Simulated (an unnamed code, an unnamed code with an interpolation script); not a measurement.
# G0W0 band structure of SnO2 (Pbcn)

G0W0 gives levels on a mesh alone; what do the bands of SnO2 (Pbcn) look like between the points?

Calculated with the unnamed code; LDA, Wannier functions and G0W0, plane waves, PAW.

Most raw output is cut from this account.

### Step 1. The starting structure

Symmetry: Pbcn, No. 60, orthorhombic system. The conventional cell has a = 4.735 Å, b = 5.751 Å, c = 5.247 Å, α = 90.00°, β = 90.00°, γ = 90.00°. Nearest to Sn lie 6 O at 2.04 to 2.11 Å. Nearest to O lie 3 Sn at 2.04 to 2.11 Å. Farther neighbours and most contacts between anions are not listed.

The cell and positions are those that the Materials Project relaxed with its own functionals (PBE, PBE+U or r2SCAN), kept fixed. This is not the form that SnO2 usually takes at ambient conditions. The default PAW set here is soft_2. Its files were made with PBE.

### Step 2. LDA bands

The cheap functional maps the bands first; the places of the edges decide which points the dearer methods must see.

This step: DFT, LDA, plane waves, PAW.

input.yaml reads:

```yaml
crystal:
  lattice:
    - [4.73514617, 0.0, 0.0]
    - [0.0, 5.75091223, 0.0]
    - [0.0, 0.0, 5.24711425]
  atoms:
    - { symbol: Sn, position: [0.5, 0.66544775, 0.75] }
    - { symbol: Sn, position: [0.0, 0.83455225, 0.25] }
    - { symbol: Sn, position: [0.5, 0.33455225, 0.25] }
    - { symbol: Sn, position: [0.0, 0.16544775, 0.75] }
    - { symbol: O, position: [0.73030504, 0.60712347, 0.07860358] }
    - { symbol: O, position: [0.23030504, 0.89287653, 0.92139642] }
    - { symbol: O, position: [0.76969496, 0.89287653, 0.57860358] }
    - { symbol: O, position: [0.26969496, 0.60712347, 0.42139642] }
    - { symbol: O, position: [0.73030504, 0.39287653, 0.57860358] }
    - { symbol: O, position: [0.23030504, 0.10712347, 0.42139642] }
    - { symbol: O, position: [0.76969496, 0.10712347, 0.07860358] }
    - { symbol: O, position: [0.26969496, 0.39287653, 0.92139642] }
kpoints:
  mp_grid: { grid: [4, 4, 4] }
  band_path:
    path:
      - [[0.0, 0.0, 0.0], [0.5, 0.0, 0.0], [0.5, 0.5, 0.0], [0.0, 0.5, 0.0], [0.0, 0.0, 0.0], [0.0, 0.0, 0.5], [0.5, 0.0, 0.5], [0.5, 0.5, 0.5], [0.0, 0.5, 0.5], [0.0, 0.0, 0.5]]
      - [[0.5, 0.0, 0.0], [0.5, 0.0, 0.5]]
      - [[0.0, 0.5, 0.0], [0.0, 0.5, 0.5]]
      - [[0.5, 0.5, 0.0], [0.5, 0.5, 0.5]]
    npoints: 10
hamiltonian:
  xc: lda
scf:
  occupations: { method: fermi_dirac, width: 0.02 }
  n_extra_bands: 76
output:
  eigenvalues: true
  fatbands: true
```

Launch:

```bash
dft run input.yaml --threads 16 --pin off --max-ram 64512MiB --backend cuda --events-out ev --progress --plain --runs-dir out --devices 1 --max-vram 78GiB
```

The job ended after 6.2 s (1 × NVIDIA GB200 (shared by 2 runs) with 16 threads of Arm Neoverse V2, shared host; peak memory 1.2 GiB).

This step gave:

* filled bands: 52
* gap: 1.223 eV
* valence top at: k = (0.400, 0.000, 0.000)
* conduction bottom at: Γ
* least direct gap: 1.244 eV

The gap is indirect, with the least direct gap 0.02 eV higher.

Electronic bands along the path, in eV, zero at the top of the highest nominally filled band:

| point | band 49 | band 50 | band 51 | band 52 | band 53 | band 54 | band 55 | band 56 |
| --- | --- | --- | --- | --- | --- | --- | --- | --- |
| Γ | -0.61 | -0.17 | -0.13 | -0.02 | 1.22 | 5.96 | 6.01 | 6.60 |
| halfway | -0.58 | -0.42 | -0.06 | -0.05 | 2.58 | 5.09 | 5.77 | 5.78 |
| X | -0.28 | -0.28 | -0.05 | -0.05 | 4.38 | 4.38 | 5.06 | 5.06 |
| halfway | -0.45 | -0.45 | -0.13 | -0.13 | 4.61 | 4.61 | 5.45 | 5.45 |
| S | -0.59 | -0.59 | -0.19 | -0.19 | 4.81 | 4.81 | 5.88 | 5.88 |
| halfway | -0.48 | -0.48 | -0.24 | -0.24 | 4.33 | 4.33 | 6.34 | 6.34 |
| Y | -0.91 | -0.91 | -0.10 | -0.10 | 3.93 | 3.93 | 6.66 | 6.66 |
| halfway | -0.71 | -0.56 | -0.12 | -0.11 | 2.30 | 5.32 | 6.23 | 6.84 |
| Γ | -0.61 | -0.17 | -0.13 | -0.02 | 1.22 | 5.96 | 6.01 | 6.60 |
| halfway | -0.59 | -0.17 | -0.15 | -0.13 | 2.48 | 5.61 | 5.94 | 6.45 |
| Z | -0.24 | -0.24 | -0.18 | -0.18 | 4.29 | 4.29 | 5.99 | 5.99 |
| halfway | -0.49 | -0.49 | -0.06 | -0.06 | 4.20 | 4.20 | 5.79 | 5.79 |
| U | -0.24 | -0.24 | -0.24 | -0.24 | 4.79 | 4.79 | 4.79 | 4.79 |
| halfway | -0.32 | -0.32 | -0.32 | -0.32 | 5.01 | 5.01 | 5.01 | 5.01 |
| R | -0.37 | -0.37 | -0.37 | -0.37 | 5.23 | 5.23 | 5.23 | 5.23 |
| halfway | -0.62 | -0.62 | -0.11 | -0.11 | 4.94 | 4.94 | 5.63 | 5.63 |
| T | -0.32 | -0.32 | -0.32 | -0.32 | 5.36 | 5.36 | 5.36 | 5.36 |
| halfway | -0.39 | -0.39 | -0.26 | -0.26 | 4.68 | 4.68 | 5.83 | 5.83 |
| Z | -0.24 | -0.24 | -0.18 | -0.18 | 4.29 | 4.29 | 5.99 | 5.99 |
| jump to X | -0.28 | -0.28 | -0.05 | -0.05 | 4.38 | 4.38 | 5.06 | 5.06 |
| halfway | -0.31 | -0.31 | -0.10 | -0.10 | 4.67 | 4.67 | 4.95 | 4.95 |
| U | -0.24 | -0.24 | -0.24 | -0.24 | 4.79 | 4.79 | 4.79 | 4.79 |
| jump to Y | -0.91 | -0.91 | -0.10 | -0.10 | 3.93 | 3.93 | 6.66 | 6.66 |
| halfway | -0.58 | -0.58 | -0.10 | -0.10 | 4.33 | 4.33 | 6.34 | 6.34 |
| T | -0.32 | -0.32 | -0.32 | -0.32 | 5.36 | 5.36 | 5.36 | 5.36 |
| jump to S | -0.59 | -0.59 | -0.19 | -0.19 | 4.81 | 4.81 | 5.88 | 5.88 |

### Step 3. Wannier functions (O:2p Sn:5s Sn:5p) on 8×8×8

Localised functions give a small Hamiltonian that interpolates between mesh points at no cost.

This step: maximally localised Wannier functions, LDA, plane waves, PAW.

input.yaml, the sections that differ from step 2:

```yaml
kpoints:
  mp_grid: { grid: [4, 4, 4] }
scf:
  occupations: { method: fixed }
  n_extra_bands: 76
output:
  wannier:
    kmesh: [8, 8, 8]
    projections:
      - { species: O, l: p, shell: 2 }
      - { species: Sn, l: s, shell: 5 }
      - { species: Sn, l: p, shell: 5 }
    minimise: true
    write_hr: true
    seedname: w
    conv_tol: 1.0e-06
    max_iter: 20000
    stability_check: false
    disentanglement:
      window: [0.81, 22.04]
      frozen_window: [0.81, 13.1]
      conv_tol: 1.0e-08
# crystal, hamiltonian: as in step 2
```

It took 28 s on 1 × NVIDIA GB200 (shared by 2 runs) with 16 threads; peak memory 2.1 GiB; 1.8 min of CPU time.

Numbers from this step:

```
gauge-invariant spread     : 50.73 Å²
diagonal spread            : 0.02984 Å²
off-diagonal spread        : 4.774 Å²
total spread               : 55.54 Å²
least projectability       : 0.3310
localisation steps         : 1471
disentanglement steps      : 332
r.m.s. interpolation error : 1.88e-4 eV
r.m.s. error near the gap  : 2.18e-4 eV
```

Near the gap the model misses directly solved bands by 0.2 meV r.m.s. and by 5 meV at most in the window tested. This tests the starting bands, not the corrections carried with them.

Wannier functions, by row:

| function | x (Å) | y (Å) | z (Å) | spread (Å²) | nearest atom | distance (Å) |
| --- | --- | --- | --- | --- | --- | --- |
| 1 | 3.441 | 3.492 | 0.396 | 0.763 | O5 | 0.024 |
| 2 | 3.463 | 3.496 | 0.416 | 0.809 | O5 | 0.007 |
| 3 | 3.457 | 3.479 | 0.422 | 0.768 | O5 | 0.016 |
| 4 | 1.073 | 5.134 | 4.851 | 0.763 | O6 | 0.024 |
| 5 | 1.095 | 5.131 | 4.831 | 0.809 | O6 | 0.007 |
| 6 | 1.089 | 5.148 | 4.825 | 0.768 | O6 | 0.016 |
| 7 | 3.662 | 5.134 | 3.02 | 0.763 | O7 | 0.024 |
| 8 | 3.64 | 5.131 | 3.039 | 0.809 | O7 | 0.007 |
| 9 | 3.646 | 5.148 | 3.046 | 0.768 | O7 | 0.016 |
| 10 | 1.295 | 3.492 | 2.227 | 0.763 | O8 | 0.024 |
| 11 | 1.272 | 3.496 | 2.208 | 0.809 | O8 | 0.007 |
| 12 | 1.278 | 3.479 | 2.202 | 0.768 | O8 | 0.016 |
| 13 | 3.441 | 2.259 | 3.02 | 0.763 | O9 | 0.024 |
| 14 | 3.463 | 2.255 | 3.039 | 0.809 | O9 | 0.007 |
| 15 | 3.457 | 2.272 | 3.046 | 0.768 | O9 | 0.016 |
| 16 | 1.073 | 0.617 | 2.227 | 0.763 | O10 | 0.024 |
| 17 | 1.095 | 0.62 | 2.208 | 0.809 | O10 | 0.007 |
| 18 | 1.089 | 0.603 | 2.202 | 0.768 | O10 | 0.016 |
| 19 | 3.662 | 0.617 | 0.396 | 0.763 | O11 | 0.024 |
| 20 | 3.64 | 0.62 | 0.416 | 0.809 | O11 | 0.007 |
| 21 | 3.646 | 0.603 | 0.422 | 0.768 | O11 | 0.016 |
| 22 | 1.295 | 2.259 | 4.851 | 0.763 | O12 | 0.024 |
| 23 | 1.272 | 2.255 | 4.831 | 0.809 | O12 | 0.007 |
| 24 | 1.278 | 2.272 | 4.825 | 0.768 | O12 | 0.016 |
| 25 | 1.879 | 3.551 | 4.215 | 2.473 | Sn1 | 0.627 |
| 26 | 0.489 | 5.075 | 1.592 | 2.473 | Sn2 | 0.627 |
| 27 | 1.88 | 2.2 | 1.592 | 2.472 | Sn3 | 0.627 |
| 28 | 0.488 | 0.676 | 4.215 | 2.473 | Sn4 | 0.627 |
| 29 | 2.753 | 4.386 | 4.411 | 2.129 | Sn1 | 0.829 |
| 30 | 2.857 | 3.552 | 3.655 | 2.475 | Sn1 | 0.627 |
| 31 | 1.981 | 4.386 | 3.459 | 2.128 | Sn1 | 0.829 |
| 32 | -0.386 | 4.241 | 1.788 | 2.129 | Sn2 | 0.829 |
| 33 | -0.489 | 5.074 | 1.032 | 2.474 | Sn2 | 0.627 |
| 34 | 0.386 | 4.241 | 0.836 | 2.128 | Sn2 | 0.829 |
| 35 | 2.753 | 1.365 | 1.788 | 2.129 | Sn3 | 0.829 |
| 36 | 2.857 | 2.198 | 1.031 | 2.476 | Sn3 | 0.627 |
| 37 | 1.981 | 1.365 | 0.836 | 2.128 | Sn3 | 0.83 |
| 38 | -0.386 | 1.51 | 4.412 | 2.129 | Sn4 | 0.829 |
| 39 | -0.489 | 0.677 | 3.655 | 2.475 | Sn4 | 0.627 |
| 40 | 0.387 | 1.51 | 3.46 | 2.128 | Sn4 | 0.829 |

Frozen up to 4.22 eV; above it the model need not follow the bands. The electronic bands at the labelled points (eV, zero at the valence-band top):

| point | band 49 | band 50 | band 51 | band 52 | band 53 | band 54 | band 55 | band 56 |
| --- | --- | --- | --- | --- | --- | --- | --- | --- |
| Γ | -0.61 | -0.17 | -0.13 | -0.02 | 1.22 | 6.17 | 6.18 | 6.60 |
| halfway | -0.58 | -0.42 | -0.06 | -0.05 | 2.58 | 5.15 | 5.79 | 5.89 |
| X | -0.28 | -0.28 | -0.05 | -0.05 | 4.38 | 4.38 | 5.08 | 5.08 |
| halfway | -0.45 | -0.45 | -0.13 | -0.13 | 4.61 | 4.61 | 5.46 | 5.46 |
| S | -0.59 | -0.59 | -0.19 | -0.19 | 4.81 | 4.81 | 5.89 | 5.89 |
| halfway | -0.48 | -0.48 | -0.24 | -0.24 | 4.33 | 4.33 | 6.38 | 6.38 |
| Y | -0.91 | -0.91 | -0.10 | -0.10 | 3.93 | 3.93 | 6.86 | 6.86 |
| halfway | -0.71 | -0.56 | -0.12 | -0.11 | 2.30 | 5.42 | 6.45 | 6.91 |
| Γ | -0.61 | -0.17 | -0.13 | -0.02 | 1.22 | 6.17 | 6.18 | 6.60 |
| halfway | -0.59 | -0.17 | -0.15 | -0.13 | 2.48 | 5.70 | 6.03 | 6.47 |
| Z | -0.24 | -0.24 | -0.18 | -0.18 | 4.30 | 4.30 | 5.99 | 5.99 |
| halfway | -0.49 | -0.49 | -0.06 | -0.06 | 4.20 | 4.20 | 5.79 | 5.79 |
| U | -0.24 | -0.24 | -0.24 | -0.24 | 4.79 | 4.79 | 4.79 | 4.79 |
| halfway | -0.32 | -0.32 | -0.32 | -0.32 | 5.01 | 5.01 | 5.01 | 5.01 |
| R | -0.37 | -0.37 | -0.37 | -0.37 | 5.24 | 5.24 | 5.24 | 5.24 |
| halfway | -0.62 | -0.62 | -0.11 | -0.11 | 4.95 | 4.95 | 5.65 | 5.65 |
| T | -0.32 | -0.32 | -0.32 | -0.32 | 5.38 | 5.38 | 5.38 | 5.38 |
| halfway | -0.39 | -0.39 | -0.26 | -0.26 | 4.69 | 4.69 | 5.83 | 5.83 |
| Z | -0.24 | -0.24 | -0.18 | -0.18 | 4.30 | 4.30 | 5.99 | 5.99 |
| jump to X | -0.28 | -0.28 | -0.05 | -0.05 | 4.38 | 4.38 | 5.08 | 5.08 |
| halfway | -0.31 | -0.31 | -0.10 | -0.10 | 4.67 | 4.67 | 4.98 | 4.98 |
| U | -0.24 | -0.24 | -0.24 | -0.24 | 4.79 | 4.79 | 4.79 | 4.79 |
| jump to Y | -0.91 | -0.91 | -0.10 | -0.10 | 3.93 | 3.93 | 6.86 | 6.86 |
| halfway | -0.58 | -0.58 | -0.10 | -0.10 | 4.34 | 4.34 | 6.43 | 6.43 |
| T | -0.32 | -0.32 | -0.32 | -0.32 | 5.38 | 5.38 | 5.38 | 5.38 |
| jump to S | -0.59 | -0.59 | -0.19 | -0.19 | 4.81 | 4.81 | 5.89 | 5.89 |

The same for Kohn-Sham, solved directly:

| point | band 49 | band 50 | band 51 | band 52 | band 53 | band 54 | band 55 | band 56 |
| --- | --- | --- | --- | --- | --- | --- | --- | --- |
| Γ | -0.61 | -0.17 | -0.13 | -0.02 | 1.22 | 5.96 | 6.01 | 6.60 |
| X | -0.28 | -0.28 | -0.05 | -0.05 | 4.38 | 4.38 | 5.06 | 5.06 |
| S | -0.59 | -0.59 | -0.19 | -0.19 | 4.81 | 4.81 | 5.88 | 5.88 |
| Y | -0.91 | -0.91 | -0.10 | -0.10 | 3.93 | 3.93 | 6.66 | 6.66 |
| Γ | -0.61 | -0.17 | -0.13 | -0.02 | 1.22 | 5.96 | 6.01 | 6.60 |
| Z | -0.24 | -0.24 | -0.18 | -0.18 | 4.29 | 4.29 | 5.99 | 5.99 |
| U | -0.24 | -0.24 | -0.24 | -0.24 | 4.79 | 4.79 | 4.79 | 4.79 |
| R | -0.37 | -0.37 | -0.37 | -0.37 | 5.23 | 5.23 | 5.23 | 5.23 |
| T | -0.32 | -0.32 | -0.32 | -0.32 | 5.36 | 5.36 | 5.36 | 5.36 |
| Z | -0.24 | -0.24 | -0.18 | -0.18 | 4.29 | 4.29 | 5.99 | 5.99 |
| X | -0.28 | -0.28 | -0.05 | -0.05 | 4.38 | 4.38 | 5.06 | 5.06 |
| U | -0.24 | -0.24 | -0.24 | -0.24 | 4.79 | 4.79 | 4.79 | 4.79 |
| Y | -0.91 | -0.91 | -0.10 | -0.10 | 3.93 | 3.93 | 6.66 | 6.66 |
| T | -0.32 | -0.32 | -0.32 | -0.32 | 5.36 | 5.36 | 5.36 | 5.36 |

### Step 4. G0W0 at every point of the mesh: 4×4×4 mesh, 1058 empty bands, screening to 220 eV

Now the one-shot GW correction: screening in the RPA, then the self-energy of the levels asked for.

This step: G0W0 on LDA, plane waves, PAW.

input.yaml, the sections that differ from step 3:

```yaml
scf:
  occupations: { method: fixed }
gw:
  n_empty_bands: 1058
  ecut_chi: 220.0
  qp_bands: [v24, c2]
  screening: { model: contour_deformation }
# crystal, kpoints, hamiltonian: as in step 3
# output: removed
```

Run time: 5.5 min. Hardware: 1 × NVIDIA GB200 (shared by 2 runs) with 16 threads; peak memory 5 GiB; 13 min of CPU time.

This step gave:

```
bands summed                                 : 1110
RPA ε∞ on this mesh (eigenvalues)            : 4.842, 4.966, 5.007
plane waves in the screening matrix          : 1051
q-points in the mesh                         : 64
G0W0 gap on the mesh                         : 2.799 eV
k of the valence top                         : 0, 0, 0
k of the conduction bottom                   : 0, 0, 0
starting gap on the mesh                     : 1.244 eV
Z at the valence top                         : 0.7367
Z at the conduction bottom                   : 0.8096
least direct G0W0 gap on the computed points : 2.799 eV
```

The gap on the mesh goes from 1.24 eV to 2.80 eV, a correction of +1.55 eV. Between the two edge states, bare exchange in place of the xc potential would open the gap by 9.91 eV, and correlation takes back 8.35 eV. The start differs from the 1.22 eV found before because this mesh misses an edge.

### Step 5. Interpolating the corrections

A script adds the corrections, carried to the Wannier functions and back, to the LDA levels, along the path and on a 13×9×9 mesh.

```
G0W0 gap over the zone     : 2.799 eV
valence top at             : Γ
conduction bottom at       : Γ
starting gap over the zone : 1.222 eV
least direct G0W0 gap      : 2.799 eV
G0W0 gap on the mesh       : 2.799 eV
valence width, start       : 7.914 eV
valence width, G0W0        : 7.840 eV
gap by a rigid shift       : 2.777 eV
```

Levels solved directly plus the interpolated quasiparticle correction. Limits: finite bands, cutoff and mesh; no spin-orbit coupling. Quasiparticle bands along the path, in eV, zero at the valence-band top of each set:

| point | band 49 | band 50 | band 51 | band 52 | band 53 |
| --- | --- | --- | --- | --- | --- |
| Γ | -0.48 | -0.14 | -0.08 | 0.00 | 2.80 |
| halfway | -0.56 | -0.38 | -0.06 | -0.05 | 4.22 |
| X | -0.29 | -0.29 | -0.05 | -0.05 | 6.25 |
| halfway | -0.45 | -0.45 | -0.15 | -0.15 | 6.50 |
| S | -0.53 | -0.53 | -0.21 | -0.21 | 6.72 |
| halfway | -0.50 | -0.50 | -0.22 | -0.22 | 6.19 |
| Y | -0.87 | -0.87 | -0.07 | -0.07 | 5.73 |
| halfway | -0.62 | -0.59 | -0.09 | -0.07 | 3.91 |
| Γ | -0.48 | -0.14 | -0.08 | 0.00 | 2.80 |
| halfway | -0.57 | -0.14 | -0.13 | -0.09 | 4.13 |
| Z | -0.22 | -0.22 | -0.15 | -0.15 | 6.15 |
| halfway | -0.44 | -0.44 | -0.07 | -0.07 | 6.07 |
| U | -0.26 | -0.26 | -0.26 | -0.26 | 6.70 |
| halfway | -0.35 | -0.35 | -0.35 | -0.35 | 6.95 |
| R | -0.40 | -0.40 | -0.40 | -0.40 | 7.20 |
| halfway | -0.58 | -0.58 | -0.11 | -0.11 | 6.87 |
| T | -0.31 | -0.31 | -0.31 | -0.31 | 7.34 |
| halfway | -0.41 | -0.41 | -0.24 | -0.24 | 6.58 |
| Z | -0.22 | -0.22 | -0.15 | -0.15 | 6.15 |
| jump to X | -0.29 | -0.29 | -0.05 | -0.05 | 6.25 |
| halfway | -0.32 | -0.32 | -0.11 | -0.11 | 6.57 |
| U | -0.26 | -0.26 | -0.26 | -0.26 | 6.70 |
| jump to Y | -0.87 | -0.87 | -0.07 | -0.07 | 5.73 |
| halfway | -0.56 | -0.56 | -0.07 | -0.07 | 6.19 |
| T | -0.31 | -0.31 | -0.31 | -0.31 | 7.34 |
| jump to S | -0.53 | -0.53 | -0.21 | -0.21 | 6.72 |

The same for LDA:

| point | band 49 | band 50 | band 51 | band 52 | band 53 |
| --- | --- | --- | --- | --- | --- |
| Γ | -0.61 | -0.17 | -0.13 | -0.02 | 1.22 |
| X | -0.28 | -0.28 | -0.05 | -0.05 | 4.38 |
| S | -0.59 | -0.59 | -0.19 | -0.19 | 4.81 |
| Y | -0.91 | -0.91 | -0.10 | -0.10 | 3.93 |
| Γ | -0.61 | -0.17 | -0.13 | -0.02 | 1.22 |
| Z | -0.24 | -0.24 | -0.18 | -0.18 | 4.29 |
| U | -0.24 | -0.24 | -0.24 | -0.24 | 4.79 |
| R | -0.37 | -0.37 | -0.37 | -0.37 | 5.23 |
| T | -0.32 | -0.32 | -0.32 | -0.32 | 5.36 |
| Z | -0.24 | -0.24 | -0.18 | -0.18 | 4.29 |
| X | -0.28 | -0.28 | -0.05 | -0.05 | 4.38 |
| U | -0.24 | -0.24 | -0.24 | -0.24 | 4.79 |
| Y | -0.91 | -0.91 | -0.10 | -0.10 | 3.93 |
| T | -0.32 | -0.32 | -0.32 | -0.32 | 5.36 |

Minima of the lowest conduction band, from levels solved directly at the displaced points, plus the interpolated correction; masses are left empty at degenerate points, on flat bands and where the interpolated correction rules the curvature; G0W0 masses are rough. Conduction valleys, by row:

| point | k (reciprocal lattice) | valleys in the zone | G0W0 level above the valence top (eV) | LDA level above the valence top (eV) | G0W0 principal masses (m_e) | LDA principal masses (m_e) |
| --- | --- | --- | --- | --- | --- | --- |
| Γ | 0.000 0.000 0.000 | 1 | 2.799 | 1.222 | 0.191 0.197 0.203 | 0.173 0.174 0.176 |

Second differences of levels solved directly at the displaced points, plus the interpolated correction, at the quasiparticle band edges; no spin-orbit coupling; left empty where the band is flat or the interpolated correction rules the curvature. Effective masses, by row:

| carrier | point | Cartesian direction | band | LDA mass (m_e) | G0W0 mass (m_e) |
| --- | --- | --- | --- | --- | --- |
| hole | Γ | 100 | 52 | 4.929 | 4.249 |
| hole | Γ | 010 | 52 | 1.266 | 1.509 |
| hole | Γ | 110 | 52 | 1.774 | 1.936 |
| hole | Γ | 111 | 52 | 1.347 | 1.679 |
| electron | Γ | 100 | 53 | 0.173 | 0.197 |
| electron | Γ | 010 | 53 | 0.175 | 0.203 |
| electron | Γ | 001 | 53 | 0.173 | 0.191 |
| electron | Γ | 110 | 53 | 0.174 | 0.2 |
| electron | Γ | 111 | 53 | 0.173 | 0.197 |

The density of states has structure finer than the step of the table below, so its rows give means over 0.5 eV, whole bins alone (the curve runs from -9 to 5.8 eV). Peaks (eV: height): G0W0 -7.00: 4.79, -0.80: 17.5, -0.20: 14.1; LDA -7.10: 4.89, -3.80: 7.77, -0.90: 16.6, -0.20: 14.2.

Wannier model on a dense mesh, Gaussian width 0.15 eV. Limits: finite bands, cutoff and mesh; no spin-orbit coupling. The density of states by energy, zero at the valence-band top of each set; means over each step; values in states/eV/cell:

| energy (eV) | G0W0 | LDA |
| --- | --- | --- |
| -8.5 | 0 | 1.2e-4 |
| -8.0 | 0.168 | 0.305 |
| -7.5 | 1.73 | 2.36 |
| -7.0 | 4.31 | 4.40 |
| -6.5 | 3.33 | 3.13 |
| -6.0 | 2.72 | 2.49 |
| -5.5 | 1.69 | 1.59 |
| -5.0 | 2.17 | 2.56 |
| -4.5 | 5.29 | 5.27 |
| -4.0 | 6.29 | 6.44 |
| -3.5 | 7.05 | 7.04 |
| -3.0 | 6.89 | 6.79 |
| -2.5 | 6.23 | 6.15 |
| -2.0 | 6.99 | 6.88 |
| -1.5 | 7.88 | 8.36 |
| -1.0 | 13.1 | 13.9 |
| -0.5 | 13.2 | 11.4 |
| 0.0 | 7.01 | 6.88 |
| 0.5 | 0.0150 | 0.0120 |
| 1.0 | 0 | 0.00301 |
| 1.5 | 0 | 0.0515 |
| 2.0 | 0 | 0.120 |
| 2.5 | 0.00157 | 0.241 |
| 3.0 | 0.0412 | 0.385 |
| 3.5 | 0.102 | 0.604 |
| 4.0 | 0.195 | 1.08 |
| 4.5 | 0.267 | 2.10 |
| 5.0 | 0.435 | 3.33 |
| 5.5 | 0.672 | 3.11 |

Corrections by starting level (eV, on the run's own energy scale, so only their differences matter):

| start | correction |
| --- | --- |
| -7.89 | −0.79 |
| -6.68 | −0.74 |
| -5.73 | −0.76 |
| -4.23 | −0.84 |
| -3.84 | −0.82 |
| -3.27 | −0.78 |
| -2.94 | −0.81 |
| -2.32 | −0.84 |
| -1.71 | −0.78 |
| -1.28 | −0.74 |
| -1.03 | −0.75 |
| -0.84 | −0.72 |
| -0.58 | −0.79 |
| -0.20 | −0.89 |
| -0.08 | −0.87 |
| 2.32 | +0.74 |
| 5.11 | +1.07 |

(Continued in part 2 of 2.)

[Paths, hosts, dates, memory and timing lines, banners, echoed tables and standing remarks are left out of the program output.]

[Logs are printed without paths, hosts, clocks, repeated set-up lines and the standing remarks that a program may print on its own settings, such as how far it seeks lower states.]

[Runs of the session that timed out or met a known fault of the program may be left out.]

[Hosts, paths, dates, database ids (printed as entryN), source tags and the programs' standing remarks are cut or masked in the printed files.]
